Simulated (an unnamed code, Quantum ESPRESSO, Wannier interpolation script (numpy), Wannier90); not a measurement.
# 2H CoCl2 monolayer: intrinsic Hall effects, part 2 of 3

Wanted: a Wannier model of 2H CoCl2 monolayer with spin–orbit coupling, checked against the run, and its Hall response.

Quantum ESPRESSO and Wannier90; PBE, plane waves, spinors with spin–orbit coupling; Wannier interpolation.

So far. Step 4 (The state with spin–orbit coupling): The run ends ferromagnetic, in the typed pattern.

## (8) Wannier90

Level of this step: PBE plane-wave DFT on spinors with spin-orbit coupling, PseudoDojo norm-conserving fully relativistic potentials; Wannier functions (Wannier90).

The subspace is chosen for smoothness across the zone with the frozen states kept; with no localisation steps the functions are the projections of the trial orbitals on that subspace.

Input file w.win:

```
num_wann = 28
num_bands = 94
exclude_bands = 1-8
dis_win_max = 20.1
dis_froz_max = 1.82
dis_num_iter = 100
dis_conv_tol = 1e-7
dis_mix_ratio = 0.8
num_iter = 0
conv_tol = 1e-6
conv_window = 4
num_print_cycles = 50
guiding_centres = true
spinors = true
spn_formatted = true
write_u_matrices = true
begin projections
f=0.000000,-0.000000,0.500000:s;d
f=0.333333,0.666667,0.593697:s;p
f=0.333333,0.666667,0.406303:s;p
end projections
begin unit_cell_cart
ang
 3.37693262 0.00000000 0.00000000
 -1.68846631 2.92450943 0.00000000
 0.00000000 0.00000000 15.95000000
end unit_cell_cart
begin atoms_frac
Co 0.00000000 -0.00000000 0.50000000
Cl 0.33333333 0.66666667 0.59369651
Cl 0.33333333 0.66666667 0.40630349
end atoms_frac
mp_grid = 5 5 1
begin kpoints
 0.0000000000 0.0000000000 0.0000000000
 0.0000000000 0.2000000000 0.0000000000
 0.0000000000 0.4000000000 0.0000000000
 ... (the rest of the uniform mesh)
end kpoints
```

On the command line:

```bash
$ OMP_NUM_THREADS=1 mpirun -n 4 wannier90.x w > wannier90.out
```

What it wrote:

```text
[excerpt: banners, tables of k-points and intermediate centres left out]
                                    SYSTEM
                                    ------
                              Lattice Vectors (Ang)
                    a_1     3.376933   0.000000   0.000000
                    a_2    -1.688466   2.924509   0.000000
                    a_3     0.000000   0.000000  15.950000
                   Unit Cell Volume:     157.52015  (Ang^3)
                        Reciprocal-Space Vectors (Ang^-1)
                    b_1     1.860619   1.074229  -0.000000
                    b_2     0.000000   2.148458   0.000000
                    b_3     0.000000  -0.000000   0.393930
 *----------------------------------------------------------------------------*
 |   Site       Fractional Coordinate          Cartesian Coordinate (Ang)     |
 +----------------------------------------------------------------------------+
 | co   1   0.00000   0.00000   0.50000   |    0.00000   0.00000   7.97500    |
 | cl   1   0.33333   0.66667   0.59370   |   -0.00000   1.94967   9.46946    |
 | cl   2   0.33333   0.66667   0.40630   |   -0.00000   1.94967   6.48054    |
 *----------------------------------------------------------------------------*
                                ------------
                                K-POINT GRID
                                ------------
             Grid size =  5 x  5 x  1      Total points =   25
 *---------------------------------- MAIN ------------------------------------*
 |  Number of Wannier Functions               :                28             |
 |  Number of Objective Wannier Functions     :                28             |
[... cut ...]
 | Iter  Delta Spread     RMS Gradient      Spread (Ang^2)            |<-- CONV
 +--------------------------------------------------------------------+<-- CONV
 Initial State
      0     0.280E+02     0.0000000000       27.9759676437             <-- CONV
 Final State
  WF centre and spread    1  ( -0.000032,  0.000018,  7.975000 )     1.82035321
  WF centre and spread    2  ( -0.000045,  0.000026,  7.975000 )     1.93651470
  WF centre and spread    3  (  0.000000, -0.000000,  7.975000 )     0.52706851
  WF centre and spread    4  (  0.000000, -0.000000,  7.975000 )     0.59649225
  WF centre and spread    5  ( -0.000000, -0.002874,  7.975000 )     0.48097409
  WF centre and spread    6  ( -0.000000, -0.002931,  7.975000 )     0.57113297
  WF centre and spread    7  ( -0.000000,  0.002890,  7.975000 )     0.48097445
  WF centre and spread    8  ( -0.000000,  0.002951,  7.975000 )     0.57113301
  WF centre and spread    9  (  0.000000, -0.013415,  7.975000 )     0.52095123
  WF centre and spread   10  (  0.000000, -0.027306,  7.975000 )     0.63007157
  WF centre and spread   11  ( -0.000000,  0.013425,  7.975000 )     0.52095138
  WF centre and spread   12  ( -0.000000,  0.027326,  7.975000 )     0.63007202
  WF centre and spread   13  ( -0.000015,  1.949682,  9.457184 )     0.83739694
  WF centre and spread   14  ( -0.000016,  1.949682,  9.457318 )     0.84088189
  WF centre and spread   15  ( -0.000001,  1.949674,  9.433597 )     1.26482144
  WF centre and spread   16  ( -0.000002,  1.949674,  9.438144 )     1.28878758
  WF centre and spread   17  (  0.000015,  1.959061,  9.407083 )     1.26941117
  WF centre and spread   18  (  0.000014,  1.961194,  9.411170 )     1.28696714
  WF centre and spread   19  ( -0.000000,  1.940072,  9.407085 )     1.26940935
  WF centre and spread   20  ( -0.000001,  1.937880,  9.411173 )     1.28696355
  WF centre and spread   21  ( -0.000015,  1.949682,  6.492816 )     0.83739694
  WF centre and spread   22  ( -0.000016,  1.949682,  6.492682 )     0.84088189
  WF centre and spread   23  ( -0.000001,  1.949674,  6.516403 )     1.26482144
  WF centre and spread   24  ( -0.000002,  1.949674,  6.511856 )     1.28878758
  WF centre and spread   25  (  0.000015,  1.959061,  6.542917 )     1.26941118
  WF centre and spread   26  (  0.000014,  1.961194,  6.538830 )     1.28696714
  WF centre and spread   27  ( -0.000000,  1.940072,  6.542915 )     1.26940935
  WF centre and spread   28  ( -0.000001,  1.937880,  6.538827 )     1.28696355
  Sum of centres and spreads ( -0.000090, 31.193946,223.300000 )    27.97596752
         Spreads (Ang^2)       Omega I      =    20.581870234
        ================       Omega D      =     0.012824323
                               Omega OD     =     7.381273087
    Final Spread (Ang^2)       Omega Total  =    27.975967644
 Writing checkpoint file w.chk... done
 *---------------------------------------------------------------------------*
 |                               PLOTTING                                    |
 *---------------------------------------------------------------------------*
 All done: wannier90 exiting
```

Read from the output:

- gauge-invariant spread: 20.58 Å²
- diagonal spread: 0.01282 Å²
- off-diagonal spread: 7.381 Å²
- total spread: 27.98 Å²

## (9) Check of the interpolation

Before any sum the model is held against the path.

Input file w.win:

```
(the same file with)
geninterp = true
```

On the command line:

```bash
$ OMP_NUM_THREADS=1 postw90.x w > geninterp.out
```

What it wrote:

```text
[excerpt: banners, tables of k-points and intermediate centres left out]
                                    SYSTEM
                                    ------
                              Lattice Vectors (Ang)
                    a_1     3.376933   0.000000   0.000000
                    a_2    -1.688466   2.924509   0.000000
                    a_3     0.000000   0.000000  15.950000
                   Unit Cell Volume:     157.52015  (Ang^3)
                        Reciprocal-Space Vectors (Ang^-1)
                    b_1     1.860619   1.074229  -0.000000
                    b_2     0.000000   2.148458   0.000000
                    b_3     0.000000  -0.000000   0.393930
 *----------------------------------------------------------------------------*
 |   Site       Fractional Coordinate          Cartesian Coordinate (Ang)     |
 +----------------------------------------------------------------------------+
 | co   1   0.00000   0.00000   0.50000   |    0.00000   0.00000   7.97500    |
 | cl   1   0.33333   0.66667   0.59370   |   -0.00000   1.94967   9.46946    |
 | cl   2   0.33333   0.66667   0.40630   |   -0.00000   1.94967   6.48054    |
 *----------------------------------------------------------------------------*
 *-------------------------------- POSTW90 -----------------------------------*
 |  Number of Wannier Functions               :                28             |
 |  Number of electrons per state             :                 1             |
 |  Scissor shift applied to conduction bands :             0.000             |
 |  Number of valence bands                   :       not defined             |
 |  Fermi energy (eV)                         :             0.000             |
 |  Output verbosity (1=low, 5=high)          :                 1             |
[... cut ...]
 *----------------------------------------------------------------------------*
 *----------------------------------------------------------------------------*
 *------------------------Generic Band Interpolation--------------------------*
 |  Compute Properties at given k-points      :                 T             |
 |  Calculate band gradients                  :                 F             |
 |  Write data into a single file             :                 T             |
 *----------------------------------------------------------------------------*
 *---------------------------------- K-MESH ----------------------------------*
 +----------------------------------------------------------------------------+
 |                    Distance to Nearest-Neighbour Shells                    |
 |                    ------------------------------------                    |
 |          Shell             Distance (Ang^-1)          Multiplicity         |
 |          -----             -----------------          ------------         |
 +----------------------------------------------------------------------------+
 | The b-vectors are chosen automatically                                     |
 | The following shells are used:                       1,  2                 |
 +----------------------------------------------------------------------------+
 |                        Shell   # Nearest-Neighbours                        |
 |                        -----   --------------------                        |
 |                          1               2                                 |
 |                          2               6                                 |
 +----------------------------------------------------------------------------+
 | Completeness relation is fully satisfied [Eq. (B1), PRB 56, 12847 (1997)]  |
 +----------------------------------------------------------------------------+
 |                  b_k Vectors (Ang^-1) and Weights (Ang^2)                  |
 |                  ----------------------------------------                  |
 |            No.         b_k(x)      b_k(y)      b_k(z)        w_b           |
 |            ---        --------------------------------     --------        |
 +----------------------------------------------------------------------------+
 |                           b_k Directions (Ang^-1)                          |
 |                           -----------------------                          |
 |            No.           x           y           z                         |
 |            ---        --------------------------------                     |
 +----------------------------------------------------------------------------+
 Reading restart information from file w.chk :
 written on   at 23:14:08 ... done
 *---------------------------------------------------------------------------*
 |                      Generic Band Interpolation routines                  |
 *---------------------------------------------------------------------------*
 |                                All done.                                  |
 *---------------------------------------------------------------------------*
 *===========================================================================*
 *===========================================================================*
 All done: postw90 exiting
```

Wannier model against the run's bands. The electronic bands at the labelled points (eV, zero at the Fermi level; # counts the bands kept):

```csv
point,#16,#17,#18,#19,#20,#21,#22,#23
Γ,-1.21,-1.21,-0.83,0.26,0.33,0.56,0.65,4.66
halfway,-1.72,-1.22,-1.01,-0.01,0.08,0.68,0.95,5.83
M,-1.24,-1.16,-1.03,-0.19,-0.06,1.07,1.16,6.04
halfway,-1.45,-1.19,-0.94,-0.41,0.23,0.98,1.17,6.17
K,-1.65,-1.16,-0.74,-0.64,0.36,1.06,1.07,6.29
halfway,-1.74,-1.23,-1.03,-0.10,0.11,0.62,1.09,5.98
Γ,-1.21,-1.21,-0.83,0.26,0.33,0.56,0.65,4.66
```

The same for DFT:

```csv
point,#16,#17,#18,#19,#20,#21,#22,#23
Γ,-1.21,-1.21,-0.83,0.26,0.33,0.56,0.65,3.25
M,-1.24,-1.15,-1.04,-0.19,-0.06,1.07,1.17,4.11
K,-1.64,-1.17,-0.73,-0.64,0.37,1.06,1.07,5.10
Γ,-1.21,-1.21,-0.83,0.26,0.33,0.56,0.65,3.25
```

Read from the output:

* miss along the path near the Fermi energy, r.m.s.: 0.0033 eV
* miss along the path near the Fermi energy, largest: 0.0162 eV

## (10) Hall conductivity by postw90

postw90 sums the same curvature point by point at zero temperature, here on a coarse mesh as a check of size and sign.

Input file w.win:

```
(the same file with)
berry = true
berry_task = ahc
berry_kmesh = 55 55 1
berry_curv_adpt_kmesh = 3
berry_curv_adpt_kmesh_thresh = 200
fermi_energy_min = -2.1803
fermi_energy_max = -0.1803
fermi_energy_step = 0.1
```

On the command line:

```bash
$ OMP_NUM_THREADS=1 mpirun -n 4 postw90.x w > ahc.out
```

What it wrote:

```text
[excerpt: banners, tables of k-points and intermediate centres left out]
                                    SYSTEM
                                    ------
                              Lattice Vectors (Ang)
                    a_1     3.376933   0.000000   0.000000
                    a_2    -1.688466   2.924509   0.000000
                    a_3     0.000000   0.000000  15.950000
                   Unit Cell Volume:     157.52015  (Ang^3)
                        Reciprocal-Space Vectors (Ang^-1)
                    b_1     1.860619   1.074229  -0.000000
                    b_2     0.000000   2.148458   0.000000
                    b_3     0.000000  -0.000000   0.393930
 *----------------------------------------------------------------------------*
 |   Site       Fractional Coordinate          Cartesian Coordinate (Ang)     |
 +----------------------------------------------------------------------------+
 | co   1   0.00000   0.00000   0.50000   |    0.00000   0.00000   7.97500    |
 | cl   1   0.33333   0.66667   0.59370   |   -0.00000   1.94967   9.46946    |
 | cl   2   0.33333   0.66667   0.40630   |   -0.00000   1.94967   6.48054    |
 *----------------------------------------------------------------------------*
 *-------------------------------- POSTW90 -----------------------------------*
 |  Number of Wannier Functions               :                28             |
 |  Number of electrons per state             :                 1             |
 |  Scissor shift applied to conduction bands :             0.000             |
 |  Number of valence bands                   :       not defined             |
 |  Fermi energy     :      21 steps from   -2.180 to   -0.180 eV             |
 |  Output verbosity (1=low, 5=high)          :                 1             |
[... cut ...]
 ==========     0.0000     0.0000   228.7324
 Fermi energy (ev):   -1.1803
  Points triggering refinement:    0( 0.00%)
 AHC (S/cm)       x          y          z
 ==========     0.0000    -0.0000   146.9915
 Fermi energy (ev):   -1.0803
  Points triggering refinement:    0( 0.00%)
 AHC (S/cm)       x          y          z
 ==========    -0.0000     0.0000    33.8106
 Fermi energy (ev):   -0.9803
  Points triggering refinement:    0( 0.00%)
 AHC (S/cm)       x          y          z
 ==========    -0.0000    -0.0000     0.0996
 Fermi energy (ev):   -0.8803
  Points triggering refinement:    0( 0.00%)
 AHC (S/cm)       x          y          z
 ==========    -0.0000    -0.0000    -4.0847
 Fermi energy (ev):   -0.7803
  Points triggering refinement:    0( 0.00%)
 AHC (S/cm)       x          y          z
 ==========     0.0000    -0.0000    -0.0000
 Fermi energy (ev):   -0.6803
  Points triggering refinement:    0( 0.00%)
 AHC (S/cm)       x          y          z
 ==========     0.0000    -0.0000    -0.0000
 Fermi energy (ev):   -0.5803
  Points triggering refinement:    0( 0.00%)
 AHC (S/cm)       x          y          z
 ==========    -0.0000     0.0000   213.9743
 Fermi energy (ev):   -0.4803
  Points triggering refinement:    0( 0.00%)
 AHC (S/cm)       x          y          z
 ==========    -0.0000     0.0000   108.5179
 Fermi energy (ev):   -0.3803
  Points triggering refinement:    0( 0.00%)
 AHC (S/cm)       x          y          z
 ==========    -0.0000    -0.0000    57.7917
 Fermi energy (ev):   -0.2803
  Points triggering refinement:    0( 0.00%)
 AHC (S/cm)       x          y          z
 ==========    -0.0000    -0.0000    60.2629
 Fermi energy (ev):   -0.1803
  Points triggering refinement:    0( 0.00%)
 AHC (S/cm)       x          y          z
 ==========     0.0000    -0.0000    73.9783
 *===========================================================================*
 *===========================================================================*
 All done: postw90 exiting
```

T = 0 K, mesh [55, 55, 1]. The anomalous Hall conductivity, xy by shift of the Fermi energy, zero at the Fermi energy typed for the model:

```csv
shift of the Fermi energy (eV),"anomalous Hall conductivity, xy (e²/h)"
-1.000,-0.126
-0.900,-0.179
-0.800,-0.286
-0.700,-0.633
-0.600,-0.724
-0.500,-0.194
-0.400,-0.098
-0.300,-0.028
-0.200,0.048
-0.100,0.942
0.000,0.605
0.100,0.139
0.200,0
0.300,-0.017
0.400,0
0.500,0
0.600,0.881
0.700,0.447
0.800,0.238
0.900,0.248
1.000,0.305
```

The scan is centred on the Fermi energy typed for the model. At zero temperature and on this coarse mesh it is a rough check: at zero shift it gives 0.605 against 0.491 from the script's dense sum.

[end of part 2 of 3]

[Logs and program files are shortened in this print: banners, set-up blocks, solver, clock and traceback lines can be left out without a mark of their own.]

[Logs are printed without paths, hosts, clocks, repeated set-up lines and the standing remarks that a program may print on its own settings, such as how far it seeks lower states.]

[Hosts, paths, dates, database ids (printed as entryN), source tags and the programs' standing remarks are cut or masked in the printed files.]

[Where a cell is said to come from a database of computed structures, the database is the Materials Project.]

[Lattice constants of own cells that a recipe calls measured were typed without a cited source.]

[This study's Quantum ESPRESSO runs used version 7.5.]
